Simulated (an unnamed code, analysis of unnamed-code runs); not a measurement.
# Interstitial N in bcc Mo, hop from an octahedral to the next octahedral site: migration barrier, PBEsol, part 2 of 2

Aim: the migration barrier of interstitial N in bcc Mo, hop from an octahedral to the next octahedral site, to be set beside the measurement. Set-up: PBEsol, 32-site cell, PBEsol lattice, 420 eV, k: 4x4x4 Gamma-centred. The model is a cell of 32 host atoms with 1 N put in. The barrier is the energy of the highest image of a climbing band over the relaxed site that the atom leaves. A local or semilocal functional is the cheapest first rung.

unnamed code; PBEsol, 32-site cell, PBEsol lattice, 420 eV, k: 4x4x4 Gamma-centred.

So far: Starting point; Relaxation, charge 0.

### 3. Nudged elastic band

A band of images joins the two ends; its highest image climbs to the saddle, whose energy over the site left is the barrier.

This step: plane-wave PAW DFT, PBEsol; nudged elastic band between two relaxed defect structures at fixed charge.

File neb/input.yaml:

```yaml
crystal:
  lattice:
    - [0.0, 6.26031546, 6.26031546]
    - [6.26031546, 0.0, 6.26031546]
    - [6.26031546, 6.26031546, 0.0]
  atoms:
    - { symbol: Mo, position: [-0.006718211, -0.006718211, 0.006718211] }
    - { symbol: Mo, position: [0.121612963, 0.121612963, 0.132250405] }
    - { symbol: Mo, position: [0.251428961, 0.251428961, 0.248571039] }
    - { symbol: Mo, position: [0.375, 0.375, 0.381468736] }
    - { symbol: Mo, position: [-0.001428961, -0.001428961, 0.501428961] }
    - { symbol: Mo, position: [0.121612963, 0.121612963, 0.624523669] }
    - { symbol: Mo, position: [0.221276372, 0.221276372, 0.778723628] }
    - { symbol: Mo, position: [0.375, 0.375, 0.868531264] }
    - { symbol: Mo, position: [-0.000803471, 0.499025091, 0.000803471] }
    - { symbol: Mo, position: [0.128587761, 0.621412239, 0.125] }
    - { symbol: Mo, position: [0.250974909, 0.750803471, 0.249196529] }
    - { symbol: Mo, position: [0.374523669, 0.882250405, 0.371612963] }
    - { symbol: Mo, position: [-0.000803471, 0.499025091, 0.500974909] }
    - { symbol: Mo, position: [0.131468736, 0.618531264, 0.625] }
    - { symbol: Mo, position: [0.250974909, 0.750803471, 0.749025091] }
    - { symbol: Mo, position: [0.375476331, 0.867749595, 0.878387037] }
    - { symbol: Mo, position: [0.499025091, -0.000803471, 0.000803471] }
    - { symbol: Mo, position: [0.621412239, 0.128587761, 0.125] }
    - { symbol: Mo, position: [0.750803471, 0.250974909, 0.249196529] }
    - { symbol: Mo, position: [0.882250405, 0.374523669, 0.371612963] }
    - { symbol: Mo, position: [0.499025091, -0.000803471, 0.500974909] }
    - { symbol: Mo, position: [0.618531264, 0.131468736, 0.625] }
    - { symbol: Mo, position: [0.750803471, 0.250974909, 0.749025091] }
    - { symbol: Mo, position: [0.867749595, 0.375476331, 0.878387037] }
    - { symbol: Mo, position: [0.498571039, 0.498571039, 0.001428961] }
    - { symbol: Mo, position: [0.628387037, 0.628387037, 0.117749595] }
    - { symbol: Mo, position: [0.756718211, 0.756718211, 0.243281789] }
    - { symbol: Mo, position: [0.875, 0.875, 0.378587761] }
    - { symbol: Mo, position: [0.528723628, 0.528723628, 0.471276372] }
    - { symbol: Mo, position: [0.628387037, 0.628387037, 0.625476331] }
[... 2 lines left out ...]
    - { symbol: "N", position: [0.375, 0.375, 0.625] }
basis:
  ecutwfc: 420
  xc_grid: 2
hamiltonian:
  xc: pbesol
kpoints:
  mp_grid: { grid: [4, 4, 4] }
scf:
  occupations: { method: methfessel_paxton, width: 0.1 }
  max_iter: 120
output:
  forces: true
neb:
  images: 3
  f_tol: 0.04
  climbing: true
  initial_path: idpp
  max_iterations: 45
  order_check: false
  final_atoms:
[... 24 lines left out ...]
    - { symbol: Mo, position: [0.503330495, 0.500081217, -0.006407252] }
    - { symbol: Mo, position: [0.625746926, 0.623630028, 0.125039634] }
    - { symbol: Mo, position: [0.749943434, 0.746017284, 0.254430804] }
    - { symbol: Mo, position: [0.874139941, 0.875408454, 0.37681806] }
    - { symbol: Mo, position: [0.493474618, 0.499604961, 0.500843126] }
    - { symbol: Mo, position: [0.626372408, 0.623175987, 0.624414152] }
    - { symbol: Mo, position: [0.742693056, 0.752992023, 0.754230188] }
    - { symbol: Mo, position: [0.868225211, 0.881323184, 0.882561349] }
    - { symbol: "N", position: [0.249943434, 0.499604961, 0.500843126] }
```

Run with:

```
$ dft run input.yaml --threads 4 --pin off --max-ram 14131MiB --backend cpu --events-out ev --progress --plain --runs-dir out
```

Numbers of over 12 decimals in the logs are rounded to 6 here.

Output:

```text
[...]
Warning: neb: disabling space-group detection — the band's intermediate images generally break the endpoint symmetry, so no spatial operation reduces the k-mesh or symmetrises the density, except that a semilocal band can use its path's symmetry ahead of [...]
[...]
NEB image 0
Crystal: 33 atoms, lattice volume = 490.703 Å³
Basis set: ecut = 420 eV, 9577 PW (Γ), exchange–correlation on 120×120×120 points (8 copies of the dense FFT grid, shifted against one another)
Bands: 272, of which v1, the nominal top of the filled ones, is band 227 counted from 1 (226 counted from 0)
Symmetry: 1 space group operations
k-points: 36 of 64 (time reversal used)
[...]
SCF iter   1: F=—  HF=-157097.130430 eV  |F-HF|=—  |Δ(HF+E_count)|=         —  Δρ=8.50e-3  dr2=6.11e-1  ethr=1.77e-3  ⟨swp⟩=4.5  Hψ=32257  notcnv=0
[...]
SCF iter   7: F=-157097.046068 eV  HF=-157097.046068 eV  |F-HF|=4.60e-9  |Δ(HF+E_count)|=   4.27e-8  S|Δr|=    0.00e0  Δρ=1.55e-6  dr2=9.25e-9  ethr=2.21e-11  ⟨swp⟩=4.0  Hψ=29815  notcnv=0
SCF 1 converged in 7 iterations: F = -157097.046068 eV  dr2 = 9.25e-9
[...]
NSCF: frozen V_eff on 36 k-points
NEB image 4
SCF iter   1: F=—  HF=-157097.130404 eV  |F-HF|=—  |Δ(HF+E_count)|=         —  Δρ=8.50e-3  dr2=6.11e-1  ethr=1.77e-3  ⟨swp⟩=4.5  Hψ=32107  notcnv=0
[...]
SCF iter   7: F=-157097.046068 eV  HF=-157097.046068 eV  |F-HF|=4.66e-9  |Δ(HF+E_count)|=   4.30e-8  S|Δr|=    0.00e0  Δρ=1.55e-6  dr2=9.35e-9  ethr=2.21e-11  ⟨swp⟩=4.0  Hψ=29819  notcnv=0
SCF 2 converged in 7 iterations: F = -157097.046068 eV  dr2 = 9.35e-9
[...]
NEB end point (image 0): max|allowed force component| = 3.743e-3 eV/Å (the criterion of neb.relax_end_points is 1.000e-2)
NEB end point (image 4): max|allowed force component| = 3.746e-3 eV/Å (the criterion of neb.relax_end_points is 1.000e-2)
NEB image 1
SCF iter   1: F=—  HF=-157096.238658 eV  |F-HF|=—  |Δ(HF+E_count)|=         —  Δρ=8.31e-3  dr2=5.44e-1  ethr=1.77e-3  ⟨swp⟩=4.4  Hψ=31758  notcnv=0
[...]
SCF iter   7: F=-157096.158698 eV  HF=-157096.158698 eV  |F-HF|=1.09e-8  |Δ(HF+E_count)|=   6.36e-8  S|Δr|=    0.00e0  Δρ=1.62e-6  dr2=1.75e-8  ethr=2.21e-11  ⟨swp⟩=4.0  Hψ=29671  notcnv=0
SCF 3 converged in 7 iterations: F = -157096.158698 eV  dr2 = 1.75e-8
NEB image 2
SCF iter   1: F=—  HF=-157095.752172 eV  |F-HF|=—  |Δ(HF+E_count)|=         —  Δρ=8.90e-3  dr2=6.84e-1  ethr=1.77e-3  ⟨swp⟩=4.4  Hψ=31565  notcnv=0
[...]
SCF iter   7: F=-157095.659527 eV  HF=-157095.659527 eV  |F-HF|=1.81e-8  |Δ(HF+E_count)|=   8.43e-8  S|Δr|=    0.00e0  Δρ=1.92e-6  dr2=2.79e-8  ethr=2.21e-11  ⟨swp⟩=4.0  Hψ=29786  notcnv=0
SCF 4 converged in 7 iterations: F = -157095.659527 eV  dr2 = 2.79e-8
NEB image 3
SCF iter   1: F=—  HF=-157096.492317 eV  |F-HF|=—  |Δ(HF+E_count)|=         —  Δρ=8.37e-3  dr2=5.70e-1  ethr=1.77e-3  ⟨swp⟩=4.4  Hψ=31719  notcnv=0
[...]
SCF iter   7: F=-157096.410060 eV  HF=-157096.410060 eV  |F-HF|=1.07e-8  |Δ(HF+E_count)|=   6.45e-8  S|Δr|=    0.00e0  Δρ=1.68e-6  dr2=1.77e-8  ethr=2.21e-11  ⟨swp⟩=4.0  Hψ=29790  notcnv=0
SCF 5 converged in 7 iterations: F = -157096.410060 eV  dr2 = 1.77e-8
NEB iter   1: max|band force component| = 5.029e0 eV/Å  barrier→ = 1.3865 eV  barrier← = 1.3865 eV  Δτ_max = 0.0933 Å  (35 SCF iters)
NEB image 1
[...]
iter 1 solved again at ethr=9.24e-5 eV; its pass at ethr=3.10e-3 eV (dr2=4.19e-1 eV) is discarded
[...]
SCF iter   7: F=-157096.428485 eV  HF=-157096.428485 eV  |F-HF|=3.09e-9  |Δ(HF+E_count)|=   5.24e-8  S|Δr|=    0.00e0  Δρ=1.21e-6  dr2=6.15e-9  ethr=2.21e-11  ⟨swp⟩=4.0  Hψ=29853  notcnv=0
SCF 6 converged in 7 iterations: F = -157096.428485 eV  dr2 = 6.15e-9
NEB image 2
[...]
SCF iter   7: F=-157095.923288 eV  HF=-157095.923288 eV  |F-HF|=5.03e-9  |Δ(HF+E_count)|=   7.55e-8  S|Δr|=    0.00e0  Δρ=1.51e-6  dr2=9.76e-9  ethr=2.21e-11  ⟨swp⟩=4.0  Hψ=29882  notcnv=0
SCF 7 converged in 7 iterations: F = -157095.923288 eV  dr2 = 9.76e-9
NEB image 3
[...]
SCF iter   7: F=-157096.498699 eV  HF=-157096.498699 eV  |F-HF|=4.42e-9  |Δ(HF+E_count)|=   4.76e-8  S|Δr|=    0.00e0  Δρ=1.32e-6  dr2=8.31e-9  ethr=2.21e-11  ⟨swp⟩=4.0  Hψ=28506  notcnv=0
SCF 8 converged in 7 iterations: F = -157096.498699 eV  dr2 = 8.31e-9
NEB iter   2: max|band force component| = 1.889e0 eV/Å  barrier→ = 1.1228 eV  barrier← = 1.1228 eV  Δτ_max = 0.0486 Å  (21 SCF iters)
NEB image 1
[...]
SCF iter   7: F=-157096.569627 eV  HF=-157096.569627 eV  |F-HF|=3.32e-9  |Δ(HF+E_count)|=   3.12e-8  S|Δr|=    0.00e0  Δρ=9.88e-7  dr2=5.38e-9  ethr=2.21e-11  ⟨swp⟩=4.0  Hψ=27977  notcnv=0
SCF 9 converged in 7 iterations: F = -157096.569627 eV  dr2 = 5.38e-9
NEB image 2
[...]
SCF iter   7: F=-157096.114837 eV  HF=-157096.114837 eV  |F-HF|=3.58e-9  |Δ(HF+E_count)|=   4.19e-8  S|Δr|=    0.00e0  Δρ=1.14e-6  dr2=6.42e-9  ethr=2.21e-11  ⟨swp⟩=4.0  Hψ=29392  notcnv=0
SCF 10 converged in 7 iterations: F = -157096.114837 eV  dr2 = 6.42e-9
NEB image 3
[...]
SCF iter   7: F=-157096.593530 eV  HF=-157096.593530 eV  |F-HF|=2.82e-9  |Δ(HF+E_count)|=   2.16e-8  S|Δr|=    0.00e0  Δρ=9.10e-7  dr2=4.46e-9  ethr=2.21e-11  ⟨swp⟩=4.0  Hψ=26317  notcnv=0
SCF 11 converged in 7 iterations: F = -157096.593530 eV  dr2 = 4.46e-9
NEB iter   3: max|band force component| = 7.503e-1 eV/Å  barrier→ = 0.9312 eV  barrier← = 0.9312 eV  Δτ_max = 0.0339 Å  (21 SCF iters)
[...]
NEB iter   4: max|band force component| = 3.330e-1 eV/Å  barrier→ = 0.8838 eV  barrier← = 0.8838 eV  CI = image 2  Δτ_max = 0.0410 Å  (18 SCF iters)
[...]
NEB iter   5: max|band force component| = 1.365e-1 eV/Å  barrier→ = 0.8734 eV  barrier← = 0.8734 eV  CI = image 2  Δτ_max = 0.0385 Å  (18 SCF iters)
[...]
NEB iter   6: max|band force component| = 6.253e-2 eV/Å  barrier→ = 0.8713 eV  barrier← = 0.8713 eV  CI = image 2  Δτ_max = 0.0034 Å  (18 SCF iters)
NEB image 1
[...]
SCF iter   5: F=-157096.603686 eV  HF=-157096.603686 eV  |F-HF|=1.92e-8  |Δ(HF+E_count)|=   4.59e-8  S|Δr|=    0.00e0  Δρ=1.68e-6  dr2=2.45e-8  ethr=2.21e-11  ⟨swp⟩=4.0  Hψ=28074  notcnv=0
SCF 21 converged in 5 iterations: F = -157096.603686 eV  dr2 = 2.45e-8
NEB image 2
[...]
SCF iter   5: F=-157096.175104 eV  HF=-157096.175104 eV  |F-HF|=1.43e-8  |Δ(HF+E_count)|=   5.53e-8  S|Δr|=    0.00e0  Δρ=1.52e-6  dr2=1.88e-8  ethr=2.21e-11  ⟨swp⟩=4.0  Hψ=29817  notcnv=0
SCF 22 converged in 5 iterations: F = -157096.175104 eV  dr2 = 1.88e-8
NEB image 3
[...]
SCF iter   5: F=-157096.604253 eV  HF=-157096.604253 eV  |F-HF|=1.32e-8  |Δ(HF+E_count)|=   2.67e-8  S|Δr|=    0.00e0  Δρ=1.36e-6  dr2=1.65e-8  ethr=2.21e-11  ⟨swp⟩=4.0  Hψ=26899  notcnv=0
SCF 23 converged in 5 iterations: F = -157096.604253 eV  dr2 = 1.65e-8
NEB image 1
[...]
NEB image 3
[...]
NEB image 2
[...]
NEB iter   7: max|band force component| = 1.964e-2 eV/Å  barrier→ = 0.8710 eV  barrier← = 0.8710 eV  CI = image 2  Δτ_max = 0.0000 Å  (15 SCF iters)
SCF converged after 5 iterations
[...]
Free energy (F): -157096.175104 eV
[...]
Internal energy: -157096.174308 eV  (E = F + TS)
E sigma→0 (E₀):  -157096.174905 eV
Entropy (-TS):   -0.000796 eV (-0.024 meV/atom)
Fermi energy:    21.639531 eV
Step filling:    the computed levels leave a gap of 0.0001 eV = 0.0 smearing widths at the electron count; against every level under it full and every level over it empty, smearing changes F+E_penalty+E_count by -2.556 meV and its σ→0 estimate by -2.357 meV
[...]
--- Forces (eV/Å), atoms counted from 1 ---
  atom   1  Mo    -0.00189386     0.00216406     0.01194152
  atom   2  Mo     0.00318902     0.00134094    -0.00942647
  [... 1 atom left out ...]
  atom   4  Mo    -0.00759725    -0.00241392    -0.00182209
  [... 2 atoms left out ...]
  atom   7  Mo    -0.00094122    -0.00222948     0.00816093
  atom   8  Mo     0.00719795     0.00445089    -0.00486789
  atom   9  Mo    -0.00028985     0.00197444     0.00426777
  [... 4 atoms left out ...]
  atom  14  Mo     0.01279948    -0.00383947    -0.00212079
  [... 2 atoms left out ...]
  atom  17  Mo    -0.00163617     0.00191465     0.00524364
  [... 4 atoms left out ...]
  atom  22  Mo    -0.00379460     0.00374333    -0.00492249
  atom  23  Mo    -0.00118754     0.00100517     0.01140170
  [... 5 atoms left out ...]
  atom  29  Mo    -0.00124740     0.00380781     0.01554414
  [... 3 atoms left out ...]
  atom  33  N     -0.00418012     0.00177718    -0.01833077
  max |Σ_I F_I| component: 1.01e-5 eV/Å
--- Band table (eV; the first three rows and the last of 36) ---
[...]
[... further k-points left out ...]
this run last wrote the band of iteration 7 to <dir>
--- NEB band (5 images, 7 band iterations, 146 SCF iterations) ---
  forward barrier  = 0.870964 eV
  backward barrier = 0.870964 eV
  lagrangian_above_aufbau_ev (what the smearing adds, to first order; not taken off the barriers): saddle image -0.002556 eV, end points -0.002850 and -0.002850 eV
  climbing image's point = of an order that was not read
  energies are F+E_penalty+E_count in eV, relative to image 0
  image     s (Å)  Δ vs image 0  max|band force component| (eV/Å)
      0    0.0000      0.000000                                 —
      1    0.4591      0.442382                          1.578e-2
  *   2    0.9181      0.870964                          1.833e-2
      3    1.3766      0.441814                          1.964e-2
      4    1.8352      0.000000                                 —
  climbing-image geometry (image 2):
  cell:  # Å, volume = 490.7029 Å³
    - [0.0, 6.26031546, 6.26031546]
    - [6.26031546, 0.0, 6.26031546]
    - [6.26031546, 6.26031546, 0.0]
  atoms:
    - { symbol: Mo, position: [-0.002253, -0.003009, 0.003264] }
    - { symbol: Mo, position: [0.122715, 0.120354, 0.131338] }
    - { symbol: Mo, position: [0.250748, 0.247449, 0.245957] }
    - { symbol: Mo, position: [0.386720, 0.363092, 0.357023] }
    - { symbol: Mo, position: [-0.004558, 0.005768, 0.501309] }
    - { symbol: Mo, position: [0.125204, 0.123778, 0.624082] }
    - { symbol: Mo, position: [0.238211, 0.231430, 0.768810] }
    - { symbol: Mo, position: [0.375976, 0.373893, 0.876906] }
    - { symbol: Mo, position: [-0.001150, 0.498473, 0.002633] }
    - { symbol: Mo, position: [0.126545, 0.623317, 0.125424] }
    - { symbol: Mo, position: [0.248965, 0.751294, 0.248959] }
    - { symbol: Mo, position: [0.373722, 0.876990, 0.375552] }
    - { symbol: Mo, position: [-0.001711, 0.500674, 0.499580] }
    - { symbol: Mo, position: [0.106619, 0.643198, 0.637112] }
    - { symbol: Mo, position: [0.251236, 0.750766, 0.750322] }
    - { symbol: Mo, position: [0.374207, 0.868858, 0.879860] }
    - { symbol: Mo, position: [0.498366, -0.000183, 0.000435] }
    - { symbol: Mo, position: [0.627227, 0.122651, 0.122571] }
    - { symbol: Mo, position: [0.752080, 0.249922, 0.249480] }
    - { symbol: Mo, position: [0.881054, 0.375656, 0.373032] }
    - { symbol: Mo, position: [0.499716, -0.002392, 0.501772] }
    - { symbol: Mo, position: [0.626601, 0.123268, 0.626297] }
    - { symbol: Mo, position: [0.749808, 0.251237, 0.749008] }
    - { symbol: Mo, position: [0.872870, 0.376125, 0.876398] }
    - { symbol: Mo, position: [0.502266, 0.498944, -0.005516] }
    - { symbol: Mo, position: [0.626089, 0.624633, 0.123207] }
    - { symbol: Mo, position: [0.752695, 0.752036, 0.248220] }
    - { symbol: Mo, position: [0.875104, 0.874753, 0.376868] }
    - { symbol: Mo, position: [0.518343, 0.511487, 0.488759] }
    - { symbol: Mo, position: [0.629528, 0.627172, 0.624546] }
    - { symbol: Mo, position: [0.743897, 0.754294, 0.752810] }
    - { symbol: Mo, position: [0.872248, 0.877632, 0.877570] }
    - { symbol: N, position: [0.312481, 0.437424, 0.562823] }
```

The job ended after 1.9 h (4 threads of Arm Neoverse N1, shared host; peak memory 11 GiB; 7.5 h of CPU time).

The column dr2 measures how far the density is from self-consistency, as an energy; F and HF (Harris–Foulkes) agree once it is small.

The path, image by image:

```
image  path (Å)  energy (eV)     N33: x, y, z (Å)
    0     0.000       0.0000  6.260, 6.260, 4.695
    1     0.459       0.4424  6.259, 5.860, 4.696
    2     0.918       0.8710  6.262, 5.480, 4.695
    3     1.377       0.4418  6.263, 5.100, 4.694
    4     1.835       0.0000  6.263, 4.700, 4.692
```

Numbers from this step:

| Quantity | Value |
| --- | --- |
| free energy | -157096.1751 eV |
| smearing term TS | 7.96e-4 eV |
| barrier forward | 0.8710 eV |
| barrier backward | 0.8710 eV |

### 4. Results

| Quantity | Value |
| --- | --- |
| migration barrier (saddle less minimum) | 0.87 eV |
| energy difference of the two ends | 0.00 eV |
| length of the hop | 1.56 Å |
| time of the whole chain | 2.1 h on 4 threads |

Migration barrier: computed 0.87 eV, measured 1.2 eV and 1.08 eV; 0.21 eV below the nearest measurement. The measured number is an Arrhenius activation energy of long-range diffusion; for H it holds zero-point energy and, in bcc metals near room temperature, tunnelling. One hop between neighbouring sites is computed at the host's lattice. Limits: the periodic copies of the defect are only 8.9 Å apart.

[Logs are printed without paths, hosts, clocks, repeated set-up lines and the standing remarks that a program may print on its own settings, such as how far it seeks lower states.]

[Hosts, paths, dates, database ids (printed as entryN), source tags and the programs' standing remarks are cut or masked in the printed files.]

[For some hosts the program warned that the k-mesh of the response run may be too coarse for force constants and the static dielectric constant; such warnings are not shown here.]
